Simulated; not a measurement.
## What other settings do to the phonons of SrLiH3 (model cell, started as cubic perovskite with Sr in the octahedra)

Wanted: the effect of changed and faulty phonon settings on SrLiH3 (model cell, started as cubic perovskite with Sr in the octahedra).

Program: an electronic-structure code. Level of theory: DFT PBEsol, scalar-relativistic, plane waves, PAW; PAW set soft_1. Results are calculated unless marked as measured.

The structure was built from a prototype and need not be the compound's stable phase.

### Step 1. The structure

The structure is cubic, space group Pm-3m (No. 221). The conventional cell has a = 4.592 Å, b = 4.592 Å, c = 4.592 Å, α = 90.00°, β = 90.00°, γ = 90.00°. Nearest to Li lie 12 H at 3.25 Å. Nearest to Sr lie 6 H at 2.30 Å. Nearest to H lie 2 Sr at 2.30 Å. Farther neighbours are not listed.

### Step 2. Linear response at the zone centre

The cell comes from relaxations at this level that are not shown. The zone centre comes first: it holds the modes that light can see, as far as symmetry allows. The response to a homogeneous field gives the Born charges and the dielectric tensor.

Contents of input.yaml:

```yaml
crystal:
  lattice:
    - [4.5923518809, 0.0, 0.0]
    - [0.0, 4.5923518809, 0.0]
    - [0.0, 0.0, 4.5923518809]
  atoms:
    - { symbol: Li, position: [0.0, 0.0, 0.0] }
    - { symbol: Sr, position: [0.5, 0.5, 0.5] }
    - { symbol: H, position: [0.5, 0.5, 0.0] }
    - { symbol: H, position: [0.5, 0.0, 0.5] }
    - { symbol: H, position: [0.0, 0.5, 0.5] }
kpoints:
  mp_grid: { grid: [8, 8, 8] }
hamiltonian:
  xc: pbesol
  pseudopotentials: { kind: paw, paw: { folder: soft_1 }, xc_functional: pbe }
scf:
  occupations: { method: fixed }
output:
  eigenvalues: true
phonons:
  method: dfpt
  dielectric: true
  rigid_motions: translations
```

Started as:

```console
dft run input.yaml --threads 8 --pin off --max-ram 16384MiB --backend cpu --events-out ev --progress --plain --runs-dir out
```

Numbers of over 12 decimals in the logs are rounded to 6 here.

Output:

```text
Engine: dft, x86_64-unknown-linux-gnu
Pseudopotentials: kind: paw
Pseudopotential: Li, paw, valence charge 3, recommended cutoff 420 eV (normal), soft_1/Li.paw
Pseudopotential: Sr, paw, valence charge 10, recommended cutoff 420 eV (normal), soft_1/Sr.paw
Pseudopotential: H, paw, valence charge 1, recommended cutoff 420 eV (normal), soft_1/H.paw
Functional definition: PBEsol
  exchange = pbesol_x
  correlation = pbesol_c
Crystal: 5 atoms, lattice volume = 96.851 Å³
Basis set: ecut = 420 eV, 1863 PW (Γ), exchange–correlation on 64×64×64 points (8 copies of the dense FFT grid, shifted against one another)
Bands: 13, of which v1, the nominal top of the filled ones, is band 8 counted from 1 (7 counted from 0)
Symmetry: 48 space group operations
k-points: 170 of 512 (irreducible under 2 space group operations, time reversal used)
Non-local potential: Li, projectors of the file, l = 0: 3, l = 1: 2, l = 2: 1
Non-local potential: Sr, projectors of the file, l = 0: 3, l = 1: 2, l = 2: 2
Non-local potential: H, projectors of the file, l = 0: 2, l = 1: 1
PAW form: soft (Blöchl's): semilocal exchange-correlation on the pseudo side does not see the compensation charge
PAW frozen core: Sr, regenerated for the run's functional, and the local potential with it (the file was generated under x = pbe(κ = 0.804, μ = 0.219515), c = pbe(β = 0.066725))
PAW one-centre angular grid: Li, 110 points (default); XC on 64 Gauss nodes
PAW one-centre angular grid: Sr, 110 points (default); XC on 64 Gauss nodes
PAW one-centre angular grid: H, 110 points (default); XC on 64 Gauss nodes
Initial density: superposition of atomic densities (chi_scale 0.1, normalization cell, long waves kept (reshape's long-wave potential 0.00 eV rms))
Initial wavefunctions: pseudopotential atomic-orbital guess
Functional: x = pbesol(κ = 0.804, μ = 0.123457), c = pbesol(β = 0.046)
SCF iter   1: F=—  HF=-3743.739617 eV  |F-HF|=—  |Δ(HF+E_count)|=         —  Δρ=5.12e-2  dr2=3.90e0  ethr=3.10e-3  ⟨swp⟩=5.8  Hψ=13254  notcnv=0  defer=227
preconditioner: auto → Resta (q_TF=auto, 2.021 Å⁻¹)  ε∞=2.8  [insulator: Δε(μ)=3.078 eV  Ē_g=6.814 eV  n_scr=18 (ndim 8)  ℏωp=9.2 eV  f_vac=0.000  ε∞_Penn≈2.8]
SCF iter   2: F=—  HF=-3742.616231 eV  |F-HF|=—  |Δ(HF+E_count)|=    1.12e0  Δρ=2.02e-2  dr2=8.79e-1  ethr=3.10e-3  ⟨swp⟩=2.3  Hψ=4702  notcnv=0  defer=412
SCF iter   3: F=—  HF=-3742.338709 eV  |F-HF|=—  |Δ(HF+E_count)|=   2.78e-1  Δρ=4.52e-3  dr2=2.52e-2  ethr=3.10e-3  ⟨swp⟩=2.7  Hψ=3278  notcnv=0  defer=426
SCF iter   4: F=—  HF=-3742.336241 eV  |F-HF|=—  |Δ(HF+E_count)|=   2.47e-3  Δρ=6.84e-4  dr2=1.30e-3  ethr=1.58e-4  ⟨swp⟩=3.0  Hψ=3556  notcnv=0  defer=482
SCF iter   5: F=—  HF=-3742.336105 eV  |F-HF|=—  |Δ(HF+E_count)|=   1.37e-4  Δρ=2.09e-4  dr2=7.35e-5  ethr=8.14e-6  ⟨swp⟩=2.6  Hψ=3218  notcnv=0  defer=471
SCF iter   6: F=—  HF=-3742.336111 eV  |F-HF|=—  |Δ(HF+E_count)|=   6.44e-6  Δρ=2.40e-5  dr2=6.78e-7  ethr=4.59e-7  ⟨swp⟩=2.0  Hψ=2737  notcnv=0  defer=469
SCF iter   7: F=—  HF=-3742.336111 eV  |F-HF|=—  |Δ(HF+E_count)|=   3.41e-7  Δρ=6.21e-6  dr2=2.31e-8  ethr=4.24e-9  ⟨swp⟩=2.3  Hψ=3393  notcnv=0  defer=459
SCF iter   8: F=—  HF=-3742.336111 eV  |F-HF|=—  |Δ(HF+E_count)|=   1.60e-9  Δρ=8.55e-7  dr2=4.01e-10  ethr=1.44e-10  ⟨swp⟩=2.3  Hψ=3365  notcnv=0  defer=459
SCF iter   9: F=-3742.336111 eV  HF=-3742.336111 eV  |F-HF|=7.73e-12  |Δ(HF+E_count)|=  8.05e-11  Δρ=1.54e-7  dr2=2.52e-11  ethr=1.00e-12  ⟨swp⟩=15.6  Hψ=19388  notcnv=0
SCF 1 converged in 9 iterations: F = -3742.336111 eV  dr2 = 2.52e-11
  greatest PAW one-centre occupation: 0.999 electrons in one spin orbital (limit 2), on the Li atom at site 0 (counted from 0), in its partial waves of l = 0
DFPT response loops at Γ: preconditioner auto → none (the input reference at scf.mixing.eps_inf says where Resta's filter doesn't serve); β = 0.50; Broyden in place of MSR1
── the response to a field inside a basis, on 8×8×8 k-points: an SCF that follows is theirs, and a resumed run solves both again ──
Bands: 9, of which v1, the nominal top of the filled ones, is band 8 counted from 1 (7 counted from 0)
k-points: 20 of 512
Initial density: handed on by an earlier stage of this run
Initial wavefunctions: pseudopotential atomic-orbital guess (no wavefunctions were taken with the density)
Eigensolver: Dense (20 Hₖ)
SCF iter   1: F=—  HF=-3742.334941 eV  |F-HF|=—  |Δ(HF+E_count)|=         —  Δρ=1.19e-4  dr2=2.61e-6  ethr=1.00e-1
preconditioner: auto → Resta (q_TF=auto, 2.021 Å⁻¹)  ε∞=6.7  [insulator: Δε(μ)=1.868 eV  Ē_g=3.861 eV  n_scr=18 (ndim 8)  ℏωp=9.2 eV  f_vac=0.000  ε∞_Penn≈6.7]
SCF iter   2: F=—  HF=-3742.334943 eV  |F-HF|=—  |Δ(HF+E_count)|=   2.00e-6  Δρ=6.16e-5  dr2=7.16e-7  ethr=1.63e-8
SCF iter   3: F=-3742.334944 eV  HF=-3742.334944 eV  |F-HF|=2.60e-9  |Δ(HF+E_count)|=   8.83e-7  Δρ=4.05e-6  dr2=1.76e-8  ethr=4.47e-9
SCF 1 converged in 3 iterations: F = -3742.334944 eV  dr2 = 1.76e-8
DFPT response loops at Γ: mixed as the last ones told, above
SCF converged after 9 iterations
Free energy (F): -3742.336111 eV
Harris-Foulkes:  -3742.336111 eV  (|F-HF|=7.73e-12)
Internal energy: -3742.336111 eV  (E = F + TS)
E sigma→0 (E₀):  -3742.336111 eV
Fermi energy:    0.738028 eV
--- Per-component energies (eV) ---
  E_band       = -243.462276
  E_kinetic    = 286.947497
  E_local      = -1053.219417  (includes V_loc(G=0)·N_el)
  E_nonlocal   = 216.412897
  E_hartree    = 283.489514
  E_xc         = -207.372325
  E_vxc        = -199.048520  (∫ρ·V_xc dr)
  E_paw        = -2664.141195  (= ΣΔE_a)
  E_vpaw       = -61.531465  (= ΣTr[D̂ρ^β])
  E_aug_tail   = -0.002412  (compensation charges beyond the density's cutoff)
  E_ewald      = -604.585018
  E_core_change = 0.134348  (= ΣΔE_core)
  E_smearing   = -0.000000  (= −TS)
  E_closure    = 0.000000  (closes the sum)
  Σ components = -3742.336111   (vs F -3742.336111, Δ=0.00e0)
--- Band table (eV; the first three rows and the last of 170) ---
  k-point 0: bands = [... 4 lower, -14.1250, -2.5123, -0.2674, -0.2674, 5.8806, 5.8806, 5.8806, 6.0263, ... 1 higher]
  k-point 1: bands = [... 4 lower, -14.1241, -2.4050, -0.2470, -0.2257, 5.1991, 5.7756, 5.7756, 6.6173, ... 1 higher]
  k-point 2: bands = [... 4 lower, -14.1221, -2.1250, -0.1965, -0.1523, 4.6703, 5.5500, 5.5500, 6.9602, ... 1 higher]
  k-point 169: bands = [... 4 lower, -14.2346, 0.7380, 0.7380, 0.7380, 3.0032, 3.0032, 3.0032, 5.1840, ... 1 higher]
--- Phonons (Γ-DFPT): 4 representative perturbations + reference, on 170 of 512 k-points (Σ response iterations 13) ---
  k mesh reduced under 2 symmetry operations, with k and −k counted as one. Each operation leaves every solved perturbation unchanged. A smaller set is not considered because the run solves the response to a homogeneous field
  ASR residual: 4.688e-4 → 0.000e0 eV/Å²; symmetrization residual: 2.570e-7 eV/Å²
  ASR residual per site (eV/Å²): 1.95e-5 4.69e-4 1.29e-5 1.29e-5 1.29e-5
  Γ frequencies (cm⁻¹): -421.12 -421.12 -421.12 -419.01 -419.01 -419.01 0.00 0.00 0.00 241.57 241.57 241.57 1287.21 1287.21 1287.21
  ε∞ (high-frequency dielectric tensor):
        3.841264    -0.000000     0.000000
       -0.000000     3.841264     0.000000
        0.000000     0.000000     3.841264
  softest optical mode at Γ: -421.12 cm⁻¹; the repairs (sum rule, projections) moved no ω² at Γ by more than (2.13 cm⁻¹)²
  Born effective charges Z* (e; rows j = field, columns β = displacement):
    site 0:
         1.42475    0.00000   -0.00000
         0.00000    1.42475   -0.00000
         0.00000    0.00000    1.42475
    site 1:
         1.59616   -0.00000    0.00000
        -0.00000    1.59616   -0.00000
         0.00000    0.00000    1.59616
    site 2:
        -1.01744    0.00000   -0.00000
         0.00000   -1.01744   -0.00000
        -0.00000    0.00000   -0.98603
    site 3:
        -1.01744   -0.00000   -0.00000
         0.00000   -0.98603   -0.00000
         0.00000    0.00000   -1.01744
    site 4:
        -0.98603   -0.00000   -0.00000
         0.00000   -1.01744    0.00000
         0.00000    0.00000   -1.01744
  Z* charge neutrality: 2.623e-3 e pre-enforcement
  solved inside a basis spanned on kpoints, on 8×8×8 k-points, its susceptibility summed on 12×12×12: ε∞ is read to err by 1.1e-2, Z* by 1.2e-2 e (field_mesh: kpoints solves on kpoints); Z* is corrected for what the basis lacks
  optical modes at Γ without the LO–TO term, one row a degenerate level:
      ω (cm⁻¹)  modes    IR ((D/Å)²/amu)
       -421.12      3             0.0000
       -419.01      3           156.8269
        241.57      3            12.2384
       1287.21      3            62.1072
  optical modes at Γ + LO–TO along q̂ = [1.0000, 0.0000, 0.0000]:
      ω (cm⁻¹)  modes    IR ((D/Å)²/amu)
       -421.12      3             0.0000
       -419.01      2           104.5513
        114.34      1             8.7772
        241.57      2             8.1589
        411.47      1            38.9950
       1287.21      2            41.4048
       1341.30      1            29.2854
  optical modes at Γ + LO–TO along q̂ = [0.0000, 1.0000, 0.0000]:
      ω (cm⁻¹)  modes    IR ((D/Å)²/amu)
       -421.12      3             0.0000
       -419.01      2           104.5513
        114.34      1             8.7772
        241.57      2             8.1589
        411.47      1            38.9950
       1287.21      2            41.4048
       1341.30      1            29.2854
  optical modes at Γ + LO–TO along q̂ = [0.0000, 0.0000, 1.0000]:
      ω (cm⁻¹)  modes    IR ((D/Å)²/amu)
       -421.12      3             0.0000
       -419.01      2           104.5513
        114.34      1             8.7772
        241.57      2             8.1589
        411.47      1            38.9950
       1287.21      2            41.4048
       1341.30      1            29.2854
```

It took 15 s on 8 threads of Intel Xeon at 2.60GHz (Ice Lake), shared host; peak memory 1.1 GiB; 90 s of CPU time.

This step gave:

| Quantity | Value |
| --- | --- |
| gap on the k-mesh | 1.663 eV |
| volume per atom | 19.37 Å³ |
| sum-rule residual before enforcement | 4.69e-4 eV/Å² |
| miss of the charge sum rule | 0.002623 e |
| estimated error of the dielectric tensor | 0.01057 |
| estimated error of the Born charges | 0.01158 e |
| point group | m-3m |
| highest optical mode at the zone centre (no LO-TO term) | 1287 cm⁻¹ |
| lowest optical zone-centre mode | -421.1 cm⁻¹ |
| mean high-frequency dielectric constant | 3.841 |
| largest Born charge (third of the trace) | 1.596 e |
| top of the zone-centre spectrum with the field | 1341 cm⁻¹ |

Without the LO-TO term. Patterns of degenerate modes are one choice out of their space. The modes at Γ (shares of kinetic energy by element, %) (negative means imaginary):

| mode | frequency (cm⁻¹) | symmetry | Li % | Sr % | H % |
| --- | --- | --- | --- | --- | --- |
| 1 | -421.1 | T2u | 0 | 0 | 100 |
| 2 | -421.1 | T2u | 0 | 0 | 100 |
| 3 | -421.1 | T2u | 0 | 0 | 100 |
| 4 | -419.0 | T1u | 32 | 0 | 67 |
| 5 | -419.0 | T1u | 32 | 0 | 67 |
| 6 | -419.0 | T1u | 32 | 0 | 67 |
| 7 | 0.0 | acoustic | 7 | 90 | 3 |
| 8 | 0.0 | acoustic | 7 | 90 | 3 |
| 9 | 0.0 | acoustic | 7 | 90 | 3 |
| 10 | 241.6 | T1u | 60 | 9 | 30 |
| 11 | 241.6 | T1u | 60 | 9 | 30 |
| 12 | 241.6 | T1u | 60 | 9 | 30 |
| 13 | 1287.2 | T1u | 0 | 1 | 99 |
| 14 | 1287.2 | T1u | 0 | 1 | 99 |
| 15 | 1287.2 | T1u | 0 | 1 | 99 |

Displacements in mode 3 (-421.1 cm⁻¹), the largest set to 1:
```
Li1  0.00  0.00  0.00
Sr2  0.00  0.00  0.00
H3   0.00  0.33  0.00
H4   0.00  0.00  1.00
H5   0.00 -0.33 -1.00
```

Displacements in mode 12 (241.6 cm⁻¹), the largest set to 1:
```
Li1 -0.40 -0.31  0.76
Sr2  0.04  0.03 -0.08
H3  -0.53 -0.40  0.00
H4  -0.53  0.00  1.00
H5   0.00 -0.40  1.00
```

Before it was imposed, the acoustic sum rule was missed by 4.7e-4 eV/Å² and the charge sum rule by 0.0026 e. Small misses are needed for a sound result but don't prove that mesh and cutoff are converged. The lowest optical mode is imaginary, 421.1i cm⁻¹, so the energy falls along it.

### Step 3. Response at finite wavevector

Stability and thermal properties need the whole zone. Linear response on a 4×4×4 q mesh gives force constants as far as a supercell of that size would, and the tensors from the zone-centre run are typed in so that the long-range dipole term is interpolated apart.

input.yaml, the sections that differ from step 2:

```yaml
phonons:
  method: dfpt
  qmesh: [4, 4, 4]
  temperatures: { t_max: 1000, t_step: 50 }
  qpath:
    path:
      - [[0.0, 0.0, 0.0], [0.0, 0.5, 0.0], [0.5, 0.5, 0.0], [0.0, 0.0, 0.0], [0.5, 0.5, 0.5], [0.0, 0.5, 0.0]]
      - [[0.5, 0.5, 0.5], [0.5, 0.5, 0.0]]
    npoints: 10
  non_analytic_term:
    high_frequency_dielectric_tensor: [[3.8413, 0.0, 0.0], [0.0, 3.8413, 0.0], [0.0, 0.0, 3.8413]]
    born_effective_charges:
      - { species: Li, tensor: [[1.4247, 0.0, 0.0], [0.0, 1.4247, 0.0], [0.0, 0.0, 1.4247]] }
      - { species: Sr, tensor: [[1.5962, 0.0, 0.0], [0.0, 1.5962, 0.0], [0.0, 0.0, 1.5962]] }
      - { species: H, tensor: [[-1.0174, 0.0, 0.0], [0.0, -1.0174, 0.0], [0.0, 0.0, -0.986]] }
      - { species: H, tensor: [[-1.0174, 0.0, 0.0], [0.0, -0.986, 0.0], [0.0, 0.0, -1.0174]] }
      - { species: H, tensor: [[-0.986, 0.0, 0.0], [0.0, -1.0174, 0.0], [0.0, 0.0, -1.0174]] }
    source: "zone-centre run at this cell"
# crystal, kpoints, hamiltonian, scf, output: as in step 2
```

Output:

```text
[...]
Crystal: 5 atoms, lattice volume = 96.851 Å³
Basis set: ecut = 420 eV, 1863 PW (Γ), exchange–correlation on 64×64×64 points (8 copies of the dense FFT grid, shifted against one another)
Bands: 13, of which v1, the nominal top of the filled ones, is band 8 counted from 1 (7 counted from 0)
Symmetry: 48 space group operations
k-points: 35 of 512
[...]
SCF iter   1: F=—  HF=-3743.739632 eV  |F-HF|=—  |Δ(HF+E_count)|=         —  Δρ=5.12e-2  dr2=3.90e0  ethr=3.10e-3  ⟨swp⟩=5.8  Hψ=2712  notcnv=0  defer=47
[...]
SCF iter  10: F=-3742.336111 eV  HF=-3742.336111 eV  |F-HF|=9.09e-13  |Δ(HF+E_count)|=  1.18e-11  Δρ=3.32e-8  dr2=6.26e-13  ethr=1.00e-12  ⟨swp⟩=14.1  Hψ=3559  notcnv=0
SCF 1 converged in 10 iterations: F = -3742.336111 eV  dr2 = 6.26e-13
[...]
NSCF: frozen V_eff on 35 k-points
[...]
DFPT response loops at q = (0, 0, 0) (fractional): preconditioner auto → none (the input reference at scf.mixing.eps_inf says where Resta's filter doesn't serve); β = 0.50; Broyden in place of MSR1
[...]
SCF converged after 10 iterations
Free energy (F): -3742.336111 eV
[...]
Internal energy: -3742.336111 eV  (E = F + TS)
E sigma→0 (E₀):  -3742.336111 eV
Fermi energy:    0.738026 eV
[...]
--- Band table (eV; the first three rows and the last of 35) ---
  k-point 0: bands = [... 4 lower, -14.1250, -2.5123, -0.2674, -0.2674, 5.8806, 5.8806, 5.8806, 6.0263, ... 1 higher]
  k-point 1: bands = [... 4 lower, -14.1241, -2.4050, -0.2470, -0.2257, 5.1991, 5.7756, 5.7756, 6.6173, ... 1 higher]
  k-point 2: bands = [... 4 lower, -14.1221, -2.1250, -0.1966, -0.1523, 4.6703, 5.5500, 5.5500, 6.9602, ... 1 higher]
  k-point 34: bands = [... 4 lower, -14.2346, 0.7380, 0.7380, 0.7380, 3.0032, 3.0032, 3.0032, 5.1840, ... 1 higher]
--- Phonons (Γ-DFPT): 4 representative perturbations + reference (Σ response iterations 13) ---
  ASR residual: 4.126e-5 → 0.000e0 eV/Å²; symmetrization residual: 1.535e-7 eV/Å²
  ASR residual per site (eV/Å²): 4.96e-7 4.13e-5 7.34e-6 7.34e-6 7.34e-6
[...]
--- Phonons (arbitrary-q DFPT): 10 irreducible q on the 4×4×4 mesh ---
  q = [0.0000, 0.0000, 0.0000] (star 1, of the zone-centre solve; hermiticity 4.51e-8, symmetrization 1.10e-13): -421.12 -421.12 -421.12 -419.01 -419.01 -419.01 -0.00 -0.00 0.00 241.57 241.57 241.57 1287.21 1287.21 1287.21
  q = [0.0000, 0.0000, 0.2500] (star 6, 9 solved perturbations in 1560 linear systems a pass and spin channel, the states on 200 of 512 k-point pairs; hermiticity 8.69e-8, symmetrization 6.52e-14): -409.74 -409.74 -380.72 -380.72 -359.67 37.15 37.15 86.87 139.79 211.85 211.85 431.98 1286.85 1286.85 1351.29
[...]
q = [0.0000, 0.2500, -0.5000] (star 12, 15 solved perturbations on 200 of 512 k-point pairs; hermiticity 7.92e-8, symmetrization 5.82e-9): -495.16 -370.48 -340.79 -323.31 -319.46 68.22 94.91 102.03 120.89 305.34 321.36 472.63 1286.16 1299.07 1367.38
[...]
sum rule: each row above includes the acoustic sum rule's correction from the zone centre's row sums; it moved no ω² by more than (1.41 cm⁻¹)²
  mesh force constants: q→R imaginary residual 8.35e-19; ASR residual 4.126e-5 → 0.000e0 eV/Å²; symmetrization residual 7.105e-15 eV/Å²
  interpolated dispersion: 63 rows × 15 modes
  density of states and harmonic sums: on the 16×16×16 q-mesh, interpolated from the force constants of a 4×4×4 supercell (with the dipole–dipole term of supplied tensors)
  largest difference from the sums on the solved wave vectors: F 1.22e-3 eV, S 4.67e-6 and C_V 2.72e-6 eV/K
  zero-point energy: 0.338391 eV/cell   skipped modes (ω ≤ 0): 917, of them read as no rigid motion or as one in doubt: 914 (5.555e0 modes/cell left out, lowest -559.76 cm⁻¹)   left out of the sums: 3.70e-1 of the cell's modes: C_V's classical limit lies that fraction below 3 k_B per atom; for a crystal, a wire or a layer, F and S can be off by more, and a phonons.interpolated_qmesh denser along its periods is the remedy for the sampling
```

Wall time 2.1 min (8 threads); peak memory 1.5 GiB.

This step gave:

| Property | Result |
| --- | --- |
| sum-rule residual before enforcement | 4.13e-5 eV/Å² |
| lowest frequency on the path | -559.8 cm⁻¹ |
| highest frequency on the path or at a solved wavevector | 1389 cm⁻¹ |
| lowest mode on the q mesh (acoustic modes at Γ apart) | -559.8 cm⁻¹ |

Frequencies (cm⁻¹) solved at each irreducible wavevector; negative means imaginary. Frequencies by wavevector, by row:

| q in reciprocal lattice units | star | mode 1 | mode 2 | mode 3 | mode 4 | mode 13 | mode 14 | mode 15 |
| --- | --- | --- | --- | --- | --- | --- | --- | --- |
| 0 0 0 | 1 | -421.1 | -421.1 | -421.1 | -419 | 1287 | 1287 | 1287 |
| 0 0 0.25 | 6 | -409.7 | -409.7 | -380.7 | -380.7 | 1287 | 1287 | 1351 |
| 0 0 -0.5 | 3 | -396.8 | -396.8 | -347 | -347 | 1286 | 1286 | 1363 |
| 0 0.25 0.25 | 12 | -478.1 | -380.4 | -370.6 | -357 | 1286 | 1296 | 1357 |
| 0 0.25 -0.5 | 12 | -495.2 | -370.5 | -340.8 | -323.3 | 1286 | 1299 | 1367 |
| 0 -0.5 -0.5 | 3 | -553.5 | -361.7 | -361.7 | -282.1 | 1286 | 1307 | 1376 |
| 0.25 0.25 0.25 | 8 | -491.8 | -465.5 | -465.5 | -280.3 | 1296 | 1296 | 1363 |
| 0.25 0.25 -0.5 | 12 | -508.7 | -478.7 | -471.8 | -294.2 | 1295 | 1300 | 1373 |
| 0.25 -0.5 -0.5 | 6 | -556.6 | -495.7 | -495.7 | -283.4 | 1297 | 1306 | 1381 |
| -0.5 -0.5 -0.5 | 1 | -559.8 | -559.8 | -559.8 | -280.4 | 1306 | 1306 | 1389 |

Symmetry leaves 10 wavevectors to solve. The lowest mode among them, the acoustic zeros apart, lies at q = (-0.5, -0.5, -0.5) and is imaginary, 559.8i cm⁻¹, so the energy falls along it.

[end of part 1 of 2]

[Logs are printed without paths, hosts, clocks, repeated set-up lines and the standing remarks that a program may print on its own settings, such as how far it seeks lower states.]

[Hosts, paths, dates, database ids (printed as entryN), source tags and the programs' standing remarks are cut or masked in the printed files.]
